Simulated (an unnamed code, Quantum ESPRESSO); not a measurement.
# 1T-IrSeTe, 1 layer: response to a perpendicular field, part 6 of 6

How does 1T-IrSeTe, 1 layer respond to a gate-like field without added charge?

Quantum ESPRESSO 7.5; plane-wave DFT, LDA, GBRV ultrasoft pseudopotentials; geometry and cross-check by the unnamed code with PAW datasets.

So far. Step 14 (Valence density): The density integrates to 27.000 electrons, as the 27 of the input ask. Step 19 (The same in the unnamed code: field 0.1 V/Å): At 0.1 V/Å the unnamed code's dipole is 0.0229 e Å against 0.0241 from pw.x, under another functional.

### Step 22. Ground state, with conv_thr = 0.0001

A sensitivity test on the input.

Level of this step: plane-wave DFT, LDA, GBRV ultrasoft pseudopotentials (Quantum ESPRESSO 7.5).

Input file f1.w0.in:

```
&control
  prefix = 'f1.w0'
  outdir = './out'
  pseudo_dir = './pseudo'
  calculation = 'scf'
  tprnfor = .true.
  tefield = .true.
  dipfield = .true.
/
&system
  ibrav = 0
  nat = 3
  ntyp = 3
  ecutwfc = 40
  ecutrho = 200
  occupations = 'smearing'
  smearing = 'fd'
  degauss = 0.004
  edir = 3
  emaxpos = 0.97
  eopreg = 0.04
  eamp = 0.00194469
/
&electrons
  conv_thr = 0.0001
  mixing_beta = 0.4
  electron_maxstep = 120
  mixing_mode = 'plain'
/
ATOMIC_SPECIES
  Te  127.6000  te_lda_v1.uspp.F.UPF
  Ir  192.2170  ir_lda_v1.2.uspp.F.UPF
  Se  78.9710  se_lda_v1.uspp.F.UPF
CELL_PARAMETERS angstrom
  3.80441833509578 0.00000000000000 -0.00000000000000
  -1.90220916754789 3.29472292481624 -0.00000000000000
  -0.00000000000000 -0.00000000000000 19.90282901880000
ATOMIC_POSITIONS crystal
  Te  0.666666666667 0.333333333333 0.430840597816
  Ir  -0.000000000000 0.000000000000 0.508811548981
  Se  0.333333333333 0.666666666667 0.568382884603
K_POINTS automatic
  12 12 1 0 0 0
```

On the command line:

```sh
$ OMP_NUM_THREADS=1 mpirun -n 4 pw.x -nk 4 -in f1.w0.in > f1.w0.out
```

The program printed:

```text
[banner, memory and clock lines left out]
Program PWSCF v.7.5 starts
[citation notice left out]

[...]
bravais-lattice index     =            0
     lattice parameter (alat)  =       7.1893  a.u.
     unit-cell volume          =    1683.5212 (a.u.)^3
     number of atoms/cell      =            3
     number of atomic types    =            3
     number of electrons       =        27.00
     number of Kohn-Sham states=           18
     kinetic-energy cutoff     =      40.0000  Ry
     charge density cutoff     =     200.0000  Ry
     scf convergence threshold =      1.0E-04
     mixing beta               =       0.4000
     number of iterations used =            8  plain     mixing
     Exchange-correlation= SLA  PZ   NOGX NOGC
                           (   1   1   0   0   0   0   0)

[...]
PseudoPot. # 1 for Te read from file:
     ./pseudo/te_lda_v1.uspp.F.UPF
     Pseudo is Ultrasoft + core correction, Zval =  6.0
     Generated by new atomic code, or converted to UPF format
     Using radial grid of  891 points,  5 beta functions with:
                l(1) =   0
                l(2) =   0
                l(3) =   1
                l(4) =   1
                l(5) =   2
     Q(r) pseudized with  6 coefficients,  rinner =    1.800   1.800   1.800
                                                       1.800   1.800

     PseudoPot. # 2 for Ir read from file:
     ./pseudo/ir_lda_v1.2.uspp.F.UPF
     Pseudo is Ultrasoft + core correction, Zval = 15.0
     Generated by new atomic code, or converted to UPF format
     Using radial grid of  983 points,  7 beta functions with:
                l(1) =   0
                l(2) =   0
                l(3) =   1
                l(4) =   1
                l(5) =   1
                l(6) =   2
                l(7) =   2
     Q(r) pseudized with  8 coefficients,  rinner =    1.400   1.400   1.400
                                                       1.400   1.400

     PseudoPot. # 3 for Se read from file:
     ./pseudo/se_lda_v1.uspp.F.UPF
     Pseudo is Ultrasoft + core correction, Zval =  6.0
     Generated by new atomic code, or converted to UPF format
     Using radial grid of  877 points,  6 beta functions with:
                l(1) =   0
                l(2) =   0
                l(3) =   1
                l(4) =   1
                l(5) =   2
                l(6) =   2
     Q(r) pseudized with  8 coefficients,  rinner =    1.300   1.300   1.300
                                                       1.300   1.300

     atomic species   valence    mass     pseudopotential
     Te                6.00   127.60000     Te( 1.00)
     Ir               15.00   192.21700     Ir( 1.00)
     Se                6.00    78.97100     Se( 1.00)

     No symmetry found

[...]
number of k points=    74  Fermi-Dirac smearing, width (Ry)=  0.0040
[...]
Dense  grid:    80401 G-vectors     FFT dimensions: (  36,  36, 180)

     Smooth grid:    57589 G-vectors     FFT dimensions: (  30,  30, 160)

     Initial potential from superposition of free atoms

     starting charge      26.4997, renormalised to      27.0000

     negative rho (up, down):  3.690E-01 0.000E+00

     Adding external electric field

     Computed dipole along edir(3) :
        Dipole                0.0780 Ry au,          0.1982 Debye
        Dipole field          0.0006 Ry au,

        E field amplitude [Ha a.u.]:  1.9447E-03
        Potential amp.        0.0984 Ry
        Total length         36.1065 bohr

     Starting wfcs are   20 randomized atomic wfcs

     Self-consistent Calculation

     iteration #  1     ecut=    40.00 Ry     beta= 0.40
     Davidson diagonalization with overlap
     ethr =  1.00E-02,  avg # of iterations =  4.9

     negative rho (up, down):  3.271E-01 0.000E+00

     Adding external electric field

     Computed dipole along edir(3) :
        Dipole                0.1240 Ry au,          0.3152 Debye
        Dipole field          0.0009 Ry au,

        E field amplitude [Ha a.u.]:  1.9447E-03
        Potential amp.        0.0736 Ry
        Total length         36.1065 bohr

     total energy              =    -251.04044396 Ry
     estimated scf accuracy    <       1.54521747 Ry

     iteration #  2     ecut=    40.00 Ry     beta= 0.40
[...]
negative rho (up, down):  3.348E-01 0.000E+00

[...]
Dipole               -0.3284 Ry au,         -0.8348 Debye
[...]
E field amplitude [Ha a.u.]:  1.9447E-03
[...]
total energy              =    -251.33529937 Ry
     estimated scf accuracy    <       2.14838051 Ry

     iteration #  3     ecut=    40.00 Ry     beta= 0.40
[...]
negative rho (up, down):  3.332E-01 0.000E+00

[...]
Dipole                0.0995 Ry au,          0.2529 Debye
[...]
E field amplitude [Ha a.u.]:  1.9447E-03
[...]
total energy              =    -251.55932302 Ry
     estimated scf accuracy    <       0.51433349 Ry

     iteration #  4     ecut=    40.00 Ry     beta= 0.40
[...]
negative rho (up, down):  3.270E-01 0.000E+00

[...]
Dipole                0.0440 Ry au,          0.1119 Debye
[...]
E field amplitude [Ha a.u.]:  1.9447E-03
[...]
total energy              =    -251.61529097 Ry
     estimated scf accuracy    <       0.04344017 Ry

     iteration #  5     ecut=    40.00 Ry     beta= 0.40
[...]
negative rho (up, down):  3.216E-01 0.000E+00

[...]
Dipole                0.0363 Ry au,          0.0923 Debye
[...]
E field amplitude [Ha a.u.]:  1.9447E-03
[...]
total energy              =    -251.61705503 Ry
     estimated scf accuracy    <       0.00459633 Ry

     iteration #  6     ecut=    40.00 Ry     beta= 0.40
[...]
negative rho (up, down):  3.220E-01 0.000E+00

[...]
Dipole                0.0484 Ry au,          0.1230 Debye
[...]
E field amplitude [Ha a.u.]:  1.9447E-03
[...]
total energy              =    -251.61785047 Ry
     estimated scf accuracy    <       0.00065989 Ry

     iteration #  7     ecut=    40.00 Ry     beta= 0.40
[...]
negative rho (up, down):  3.216E-01 0.000E+00

[...]
Dipole                0.0137 Ry au,          0.0348 Debye
[...]
E field amplitude [Ha a.u.]:  1.9447E-03
[...]
End of self-consistent calculation

          k = 0.0000 0.0000 0.0000 (  7233 PWs)   bands (ev):

   -49.6827 -49.6621 -49.6620 -15.1241 -12.7829  -6.1524  -5.7925  -5.7925
    -3.1770  -3.1770  -2.5675  -1.4106  -0.9844  -0.9844   2.2112   2.2113
     2.6739   3.6083

          k = 0.0000 0.0962 0.0000 (  7215 PWs)   bands (ev):

   -49.6826 -49.6630 -49.6623 -15.0609 -12.7621  -6.1037  -5.8240  -5.7487
    -3.3388  -3.2658  -2.5495  -1.7037  -0.9440  -0.8258   1.5929   2.0605
     2.9481   3.8277

[...]
the Fermi energy is    -1.0383 ev

!    total energy              =    -251.61791815 Ry
     estimated scf accuracy    <       0.00009710 Ry
     smearing contrib. (-TS)   =      -0.00229037 Ry
     internal energy E=F+TS    =    -251.61562778 Ry

     The total energy is F=E-TS. E is the sum of the following terms:
     one-electron contribution =    -902.99827668 Ry
     hartree contribution      =     454.78818532 Ry
     xc contribution           =     -93.90014114 Ry
     ewald contribution        =     290.49465662 Ry
     electric field correction =      -0.00005189 Ry

     convergence has been achieved in   7 iterations

     negative rho (up, down):  3.216E-01 0.000E+00

     Forces acting on atoms (cartesian axes, Ry/au):

     atom    1 type  1   force =    -0.00000501   -0.00002437    0.01874679
     atom    2 type  2   force =     0.00000397    0.00004576    0.00531821
     atom    3 type  3   force =     0.00000103   -0.00002139   -0.02406500

     Total force =     0.030965     Total SCF correction =     0.049748
     SCF correction compared to forces is large: reduce conv_thr to get better values

[...]
```

The changed values were drawn from a wide range, not chosen for quality; the comparison shows what they did here together.

Beside the run it was changed from:

| quantity | this run | unchanged run | difference |
| --- | --- | --- | --- |
| dipole along the normal (e·Å) | 0.007245 | 0.02407 | -0.017 |
| free energy (eV) | -3423.436 | -3423.437 | 0.0012 |
| SCF iterations | 7 | 8 |  |

The free energy moves by +0.41 meV an atom.

This run starts from superposed atoms, the unchanged one from a saved density, so their iteration counts don't compare.

The physical values in this table move by up to 70 %.

### Step 23. A check by hand

α = Δp/E = (0.02407 − (-0.01201)) e Å / 0.1 V/Å = 0.3608 e Å²/V; times e/(4πε₀) = 14.40 V Å this is 5.195 Å³. With A = 12.535 Å², 4πα/A = 5.209 Å.

### Step 24. Outcome

* polarisability along the normal, a cell: 5.20 Å³
* sheet polarisability 4πα/A: 5.21 Å
* dipole without a field: -0.012 e·Å

What this shows: The sheet answers a field with a polarisability of 5.20 Å³ a cell, or 4πα/A = 5.21 Å (LDA, GBRV ultrasoft). In pw.x the dipole follows the field linearly over the range tried. A perfect conductor 5.21 Å thick would screen alike; the outer atoms lie 2.74 Å apart. At 0.1 V/Å the sheet takes 0.521 eV off the potential drop. Quantum ESPRESSO and the unnamed code give 5.196 and 5.200 Å³ for the polarisability (pw.x from 0 and 0.1 V/Å, the unnamed code from ±0.1 V/Å, under PBE), which agree. The ions stay at their zero-field places, so this is the electrons' response alone. Without a field the sheet has no gap. Spin-orbit coupling is left out; depending on the atoms that carry the levels of interest, it can split and shift them by tenths of an eV to an eV or more.

[Logs are printed without paths, hosts, clocks, repeated set-up lines and the standing remarks that a program may print on its own settings, such as how far it seeks lower states.]

[Hosts, paths, dates, database ids (printed as entryN), source tags and the programs' standing remarks are cut or masked in the printed files.]

[Maps of the electrostatic potential energy from the unnamed code leave out the sawtooth potential of an applied field or a dipole correction, so their vacuum need not be flat; planar profiles and work functions include it.]
